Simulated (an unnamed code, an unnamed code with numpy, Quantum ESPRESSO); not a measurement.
# CsH (invented, zincblende type): band edges in two programs, part 4 of 4

How far can the band-edge numbers of CsH (invented, zincblende type) be trusted? Compute them twice, with different programs.

Quantum ESPRESSO 7.5 and the unnamed code; DFT PBE, scalar-relativistic, plane waves, GBRV ultrasoft pseudopotentials (the session's first sound run).

So far. Step 7 (Zone-centre phonons and dielectric response, Quantum …): The ε∞ is isotropic, 2.51. Mean Born charge (rows field, columns displacement), before the sum rule: Cs1 1.00, H2 -1.00 e. Step 8 (Modes, infrared intensities and the static constant …): The highest mode in this list at Γ, 454.8 cm⁻¹, is mostly motion of H (99 % of the kinetic energy). The strongest infrared line lies at 455 cm⁻¹ (T_2 G_15 P_4 I+R).

## 9. Bands over the whole zone, the unnamed code

This step: DFT PBE, scalar-relativistic, plane waves, PAW (unnamed code).

Contents of input.yaml:

```yaml
crystal:
  lattice:
    - [0.0, 3.49739716, 3.49739716]
    - [3.49739716, 0.0, 3.49739716]
    - [3.49739716, 3.49739716, 0.0]
  atoms:
    - { symbol: Cs, position: [0.0, 0.0, 0.0] }
    - { symbol: H, position: [0.25, 0.25, 0.25] }
kpoints:
  mp_grid: { grid: [6, 6, 6] }
  band_path:
    path:
      - [[0.0, 0.0, 0.0], [-0.5, -0.5, 0.0], [-0.375, -0.375, 0.25]]
      - [[-0.375, 0.0, 0.375], [0.0, 0.0, 0.0], [0.0, 0.0, 0.5], [-0.5, -0.25, 0.25], [-0.5, -0.5, 0.0]]
    npoints: 8
hamiltonian:
  xc: pbe
scf:
  occupations: { method: gaussian, width: 0.01 }
  n_extra_bands: 8
output:
  eigenvalues: true
  boltztrap: { nscf_kmesh: [16, 16, 16] }
checkpoint:
  read: start.run
  write: ck
  compress: false
  write_wavefunctions: false
  write_every: 100000
```

Launch:

```
dft run input.yaml --threads 4 --pin off --max-ram 9216MiB --backend cpu --events-out ev --progress --plain --runs-dir out
```

Numbers of over 12 decimals in the logs are rounded to 6 here.

The program printed:

```text
Warning: checkpoint.read: basis.xc_grid differs: saved 2, current 1 (points along each axis for each point of the dense box; where the key is left out runs that use forces, runs that use the stress, dielectric runs by a finite field, finite-displacement phonons, runs of phonons.displacement_patterns under a GGA or a meta-GGA, phonons by method: dfpt, dielectric runs by the response, runs on support functions, runs on [...]
[...]
--- Band table (eV; the first three rows and the last of 16) ---
  k-point 0: bands = [... 1 lower, -6.3856, -6.3856, -6.3856, 0.3538, 5.5669, 6.4877, 6.4877, 6.4877, ... 4 higher]
  k-point 1: bands = [... 1 lower, -6.4908, -6.3976, -6.3976, 0.5866, 4.9478, 6.6338, 6.6338, 7.4420, ... 4 higher]
  k-point 2: bands = [... 1 lower, -6.6866, -6.4213, -6.4213, 0.9791, 4.7937, 6.5633, 6.5633, 7.8590, ... 4 higher]
  k-point 15: bands = [... 1 lower, -6.7109, -6.5754, -6.5174, 1.4019, 4.7161, 5.6876, 7.0015, 9.0964, ... 4 higher]
[key lines of the parts left out:]
SCF converged after 3 iterations
Free energy (F): -5686.848409 eV
Fermi energy:    2.842669 eV
```

Wall time 4.3 s (4 threads of Arm Neoverse V1, shared host); peak memory 0.35 GiB; 16 s of CPU time.

Numbers from this step:

```
free energy                         : -5686.8484 eV
energy per atom                     : -2843.4242 eV
gap on the ground-state mesh        : 2.881 eV
direct gap on the ground-state mesh : 2.910 eV
```

Electronic bands along the path, in eV, zero at the Fermi level of the run; v1 is the highest filled band, c1 the lowest empty one:

| point | v1 | c1 | c2 | c3 | c4 |
| --- | --- | --- | --- | --- | --- |
| Γ | -2.49 | 2.72 | 3.65 | 3.65 | 3.65 |
| halfway | -1.89 | 1.65 | 3.51 | 4.30 | 4.30 |
| X | -1.47 | 1.44 | 2.90 | 6.07 | 6.07 |
| halfway | -1.46 | 1.57 | 2.88 | 5.38 | 5.52 |
| U | -1.46 | 1.93 | 2.78 | 4.75 | 5.00 |
| jump to K | -1.46 | 1.93 | 2.78 | 4.75 | 5.00 |
| halfway | -1.88 | 1.87 | 3.39 | 4.18 | 4.40 |
| Γ | -2.49 | 2.72 | 3.65 | 3.65 | 3.65 |
| halfway | -2.04 | 1.93 | 3.81 | 3.81 | 4.97 |
| L | -1.72 | 2.20 | 3.58 | 3.58 | 4.86 |
| halfway | -1.56 | 2.29 | 2.69 | 4.03 | 5.36 |
| W | -1.43 | 2.11 | 2.83 | 3.70 | 6.33 |
| halfway | -1.45 | 1.70 | 2.86 | 4.61 | 6.19 |
| X | -1.47 | 1.44 | 2.90 | 6.07 | 6.07 |

The electronic bands as a text plot (rows in eV, shown from -2.5 to 5.0 only):

```
    4.8 |  ++   ++       ++   ++   ++      +    ++
    4.5 |  ++              +    +++++                        +
    4.2 |     ++            +++++        ++            +
    3.9 | ++++                   +++++  +++++++      ++ ++ ++
    3.6 |++   ++                 ++  ++++      ++++++     +
    3.3 |       ++              +                   +
    2.9 |         ++++++++    ++                     +    +++++++
    2.6 |++               ++++       ++++             ++++
    2.3 |                  +++           ++      ++++++++
    2.0 |  ++             +   +++++++      ++++++        ++++
    1.7 |    +++       +++                                   ++
    1.4 |       +++++++                                        ++
    1.1 |
    0.8 |
    0.5 |
    0.2 |
   -0.2 |
   -0.5 |
   -0.8 |
   -1.1 |
   -1.4 |          *********                           **********
   -1.7 |       ***         ****               ********
   -2.0 |    ***                ***         ***
   -2.3 |****                      *********
         Γ           X  U|K            Γ         L        W     X
```

On this path the gap is indirect, 2.87 eV, with the valence top at W and the conduction bottom at X. The least direct gap is 2.91 eV.

## 10. Effective masses, the unnamed code

input.yaml, the sections that differ from step 9:

```yaml
kpoints:
  mp_grid: { grid: [6, 6, 6] }
output:
  eigenvalues: true
  eigenstates:
    kpoints:
      - [0.0, -0.5, -0.5]
      - [0.0, -0.495546976, -0.495546976]
      - [0.004453024, -0.5, -0.495546976]
      - [0.004453024, -0.495546976, -0.5]
      - [0.003148764, -0.496851236, -0.493702473]
      - [-0.003148764, -0.496851236, -0.5]
      - [0.003148764, -0.493702473, -0.496851236]
      - [-0.003148764, -0.5, -0.496851236]
      [... 98 more points cut here ...]
# crystal, hamiltonian, scf, checkpoint: as in step 9
```

The program printed:

```text
[...]
Crystal: 2 atoms, lattice volume = 85.559 Å³
Basis set: ecut = 420 eV, 1687 PW (Γ)
Bands: 13, of which v1, the nominal top of the filled ones, is band 5 counted from 1 (4 counted from 0)
Symmetry: 24 space group operations
[...]
k-points: 16 of 216 (time reversal used)
[...]
--- Band table (eV; the first three rows and the last of 16) ---
  k-point 0: bands = [... 1 lower, -6.3856, -6.3856, -6.3856, 0.3538, 5.5669, 6.4877, 6.4877, 6.4877, ... 4 higher]
  k-point 1: bands = [... 1 lower, -6.4908, -6.3976, -6.3976, 0.5866, 4.9478, 6.6338, 6.6338, 7.4420, ... 4 higher]
  k-point 2: bands = [... 1 lower, -6.6866, -6.4213, -6.4213, 0.9791, 4.7937, 6.5633, 6.5633, 7.8590, ... 4 higher]
  k-point 15: bands = [... 1 lower, -6.7109, -6.5754, -6.5174, 1.4019, 4.7161, 5.6876, 7.0015, 9.0964, ... 4 higher]
[key lines of the parts left out:]
SCF converged after 3 iterations
Free energy (F): -5686.848409 eV
Fermi energy:    2.842669 eV
```

The job ended after 3 s (4 threads; peak memory 0.33 GiB).

This step gave:

```yaml
gap: 2.872 eV
least_direct_gap_at_the_extrema: 2.91 eV
```

Principal masses from central differences at 0.008 and 0.03 1/Å; none where several bands meet, where no mass tensor could be fitted or where the gap at the point is too small for a parabola. Band extrema:

| band | point | k1 | k2 | k3 | valleys in the zone | degeneracy | E - E_VBM (eV) | direct gap there (eV) | m1 (m_e) | m2 (m_e) | m3 (m_e) | DOS mass of one valley (m_e) | conductivity mass (m_e) | non-parabolicity (1/eV) |
| --- | --- | --- | --- | --- | --- | --- | --- | --- | --- | --- | --- | --- | --- | --- |
| conduction | X | 0 | -0.5 | -0.5 | 3 | 1 | 2.872 | 2.91 | 0.694 | 0.694 | 3.12 | 1.15 | 0.937 | - |
| valence | W | 0.25 | -0.5 | -0.25 | 6 | 1 | 0 | 3.538 | 2.83 | 2.83 | 7.79 | 3.97 | 3.6 | - |

Cartesian directions of the cell. Directional masses, by row:

| band | point | branch from the edge | offset from the edge (eV) | m along 100 (m_e) | m along 010 (m_e) | m along 001 (m_e) | m along 110 (m_e) | m along 101 (m_e) | m along 011 (m_e) | m along 111 (m_e) |
| --- | --- | --- | --- | --- | --- | --- | --- | --- | --- | --- |
| conduction | X | 1 | 0 | 3.13 | 0.694 | 0.694 | 1.14 | 1.14 | 0.694 | 0.937 |
| valence | W | 1 | 0 | 2.84 | 7.86 | 2.84 | 4.15 | 2.83 | 4.15 | 3.6 |

The refined gap is 2.872 eV, 10 meV under the value on the ground-state mesh, which misses an extremum. Spin–orbit coupling is left out, and with these heavy atoms it can move the edges and change the masses.

## 11. Transport from the interpolated bands, the unnamed code

This step: DFT PBE, scalar-relativistic, plane waves, PAW (unnamed code with numpy post-processing).

This step gave:

```
hole density-of-states mass at 300 K     : 15.6 m_e, all valleys
electron density-of-states mass at 300 K : 2.57 m_e, all valleys; rough where light
gap used                                 : 2.872 eV
```

Mean of the diagonal. Seebeck coefficient against n-type doping:

| n-type doping (cm^-3) | 300 K (μV/K) | 600 K (μV/K) | 900 K (μV/K) |
| --- | --- | --- | --- |
| 1.0e17 | -815 | -909 | -961 |
| 1.0e18 | -617 | -710 | -763 |
| 3.0e18 | -522 | -616 | -668 |
| 1.0e19 | -419 | -512 | -564 |
| 3.0e19 | -326 | -418 | -470 |
| 1.0e20 | -228 | -316 | -367 |
| 3.0e20 | -148 | -227 | -275 |
| 1.0e21 | -78.6 | -138 | -180 |

Mean of the diagonal. The Seebeck coefficient by p-type doping:

| p-type doping (cm^-3) | 300 K (μV/K) | 600 K (μV/K) | 900 K (μV/K) |
| --- | --- | --- | --- |
| 1.0e17 | 1018 | 1058 | 1074 |
| 1.0e18 | 819 | 860 | 876 |
| 3.0e18 | 725 | 765 | 781 |
| 1.0e19 | 621 | 661 | 677 |
| 3.0e19 | 526 | 566 | 582 |
| 1.0e20 | 422 | 462 | 479 |
| 3.0e20 | 328 | 368 | 383 |
| 1.0e21 | 224 | 262 | 278 |

Settings: bands on 16×16×16 points, 940 star functions (5 a point), sums on 99×99×99; no shift of the gap.

The thermal density-of-states mass of electrons, 2.6 mₑ, agrees with 2.4 mₑ from the curvature and the valley count.

## 12. Deformation potentials, the unnamed code

Numbers from this step:

* conduction volume potential: 1.821 eV, from the deepest semicore band
* valence volume potential: 1.221 eV, from the deepest semicore band
* C11: 7.4 GPa
* C12: 6.1 GPa
* Ξu of the X valleys: -1.186 eV, Herring-Vogt Xi_u of that conduction valley
* volume deformation potential of the gap: 0.601 eV, dE_gap/dlnV
* pressure coefficient of the gap: -92.2 meV/GPa

Central differences at +-0.005; hydro per unit volume strain; trig: xy = yz = xz; mean over a degenerate set; potential at the nuclei: smooth potential under a Gaussian of 0.2 Å, mean over atoms; neither reference gives absolute potentials. Deformation, by row:

| strain | band | point | kx (Å⁻¹) | ky (Å⁻¹) | kz (Å⁻¹) | dE/d(strain), from the electrostatic potential at the nuclei (eV) | the same from the deepest semicore band (eV) | lowest branch less the mean (eV) | highest branch less the mean (eV) |
| --- | --- | --- | --- | --- | --- | --- | --- | --- | --- |
| hydro | conduction | X | -0.898 | 0 | 0 | 1.542 | 1.821 | - | - |
| hydro | valence | W | 0 | 0.449 | -0.898 | 0.941 | 1.221 | - | - |
| zz | conduction | X | -0.898 | 0 | 0 | 1.935 | 2.217 | - | - |
| zz | conduction | X | 0 | 0 | -0.898 | 0.75 | 1.032 | - | - |
| zz | valence | W | 0 | 0.449 | -0.898 | 1.039 | 1.321 | - | - |
| zz | valence | W | -0.898 | 0 | -0.449 | 0.739 | 1.021 | - | - |
| trig | conduction | X | -0.898 | 0 | 0 | -0.004 | -0.005 | - | - |
| trig | valence | W | 0 | 0.449 | -0.898 | 0.002 | 0.001 | - | - |

One per cent more volume, by uniform scaling, moves the gap of 2.87 eV by +6 meV.

## 13. Zone-centre phonons and dielectric response, the unnamed code

Phonons follow from the second derivative of the energy, found here by linear response.

This step: DFT PBE, scalar-relativistic, plane waves, PAW (unnamed code).

input.yaml, the sections that differ from step 10:

```yaml
scf:
  occupations: { method: fixed }
output:
  eigenvalues: true
phonons:
  method: dfpt
  dielectric: true
  rigid_motions: translations
# crystal, kpoints, hamiltonian: as in step 10
# checkpoint: removed
```

The program printed:

```text
[...]
Crystal: 2 atoms, lattice volume = 85.559 Å³
Basis set: ecut = 420 eV, 1687 PW (Γ), exchange–correlation on 72×72×72 points (8 copies of the dense FFT grid, shifted against one another)
Bands: 9, of which v1, the nominal top of the filled ones, is band 5 counted from 1 (4 counted from 0)
Symmetry: 24 space group operations
k-points: 46 of 216 (irreducible under 4 space group operations, time reversal used)
[...]
optical modes at Γ + LO–TO along q̂ = [1.0000, 0.0000, 0.0000]:
      ω (cm⁻¹)  modes    IR ((D/Å)²/amu)
[...]
optical modes at Γ + LO–TO along q̂ = [0.0000, 1.0000, 0.0000]:
      ω (cm⁻¹)  modes    IR ((D/Å)²/amu)
        456.45      2            46.3908
        662.55      1            23.1954
  optical modes at Γ + LO–TO along q̂ = [0.0000, 0.0000, 1.0000]:
      ω (cm⁻¹)  modes    IR ((D/Å)²/amu)
        456.45      2            46.3908
        662.55      1            23.1954
[key lines of the parts left out:]
SCF converged after 6 iterations
Free energy (F): -5686.848407 eV
Fermi energy:    1.401879 eV
```

Run time: 5.8 s. Hardware: 4 threads; peak memory 0.49 GiB; 21 s of CPU time.

Numbers from this step:

```yaml
vbm_k: 0.1667, -0.5, -0.3333
cbm_k: -0.5, 0, -0.5
gamma_frequencies: 0, 0, 0, 456.4, 456.4, 456.4 cm⁻¹ (negative: imaginary), no LO-TO term
point_group: -43m
gap_on_the_ground_state_mesh: 2.882 eV
```

ε∞:

```
2.51 0.00 0.00
0.00 2.51 0.00
0.00 0.00 2.51
```

ε₀ (ions relaxed, fixed cell):

```
5.28 0.00 0.00
0.00 5.28 0.00
0.00 0.00 5.28
```

Born charge (rows field, columns displacement) (e), principal values of the symmetric part by kind of site:

| atom | atoms with these values | low | middle | high | mean |
| --- | --- | --- | --- | --- | --- |
| Cs1 | 1 | 1.00 | 1.00 | 1.00 | 1.00 |
| H2 | 1 | -1.00 | -1.00 | -1.00 | -1.00 |

In full for H2:

```
-1.00  0.00  0.00
 0.00 -1.00  0.00
 0.00  0.00 -1.00
```

The ions raise the dielectric constant from 2.51 to 5.28, as means over the axes. At Γ itself the modes leave out the LO-TO term; with it the longitudinal polar modes lie above their transverse partners.

## 14. What came out

| Item | Value |
| --- | --- |
| gap | 2.87 (Quantum ESPRESSO), 2.87 (unnamed code) eV |
| electron conductivity mass | 0.937 (Quantum ESPRESSO), 0.937 (unnamed code) mₑ |
| Seebeck, n-type 1e19 cm⁻³, 300 K | -420 (Quantum ESPRESSO), -419 (unnamed code) µV/K |
| Seebeck, p-type 1e19 cm⁻³, 300 K | 621 (Quantum ESPRESSO), 621 (unnamed code) µV/K |
| volume deformation potential of the gap | 0.598 (Quantum ESPRESSO), 0.601 (unnamed code) eV |
| pressure coefficient of the gap | -92.5 (Quantum ESPRESSO), -92.2 (unnamed code) meV/GPa |
| bulk modulus | 6.5 (Quantum ESPRESSO), 6.5 (unnamed code) GPa |
| C44 | 3 (Quantum ESPRESSO), 3 (unnamed code) GPa |
| ε∞ | 2.51 (Quantum ESPRESSO), 2.51 (unnamed code) |
| static dielectric constant | 5.30 (Quantum ESPRESSO), 5.28 (unnamed code) |

In words: The gaps differ by 2 meV. Among the quantities of the table that exceed 0.2 in their units, and the masses, the largest relative difference is in the volume deformation potential of the gap (0.5 %), and the median over these 10 is 0.0 %. The programs use different potentials, which explains part of the differences. Potentials of a single edge depend on each program's reference level, so only differences of edges are ranked here. The runs shown took, of CPU time, 49 s in the unnamed code, on shared hosts. The structure was relaxed in Quantum ESPRESSO beforehand. The strained runs behind the potentials are not shown. Semilocal functionals usually give gaps that are too small, and light masses that are too light along with them. Spin–orbit coupling is left out, which can shift and split bands of the heavier elements. The structure was built on a prototype and is not known to exist; its stability against other structures was not tested.

[Launcher and loader lines and one remark on files are left out of these logs.]

[Logs are printed without paths, hosts, clocks, repeated set-up lines and the standing remarks that a program may print on its own settings, such as how far it seeks lower states.]

[Hosts, paths, dates, database ids (printed as entryN), source tags and the programs' standing remarks are cut or masked in the printed files.]
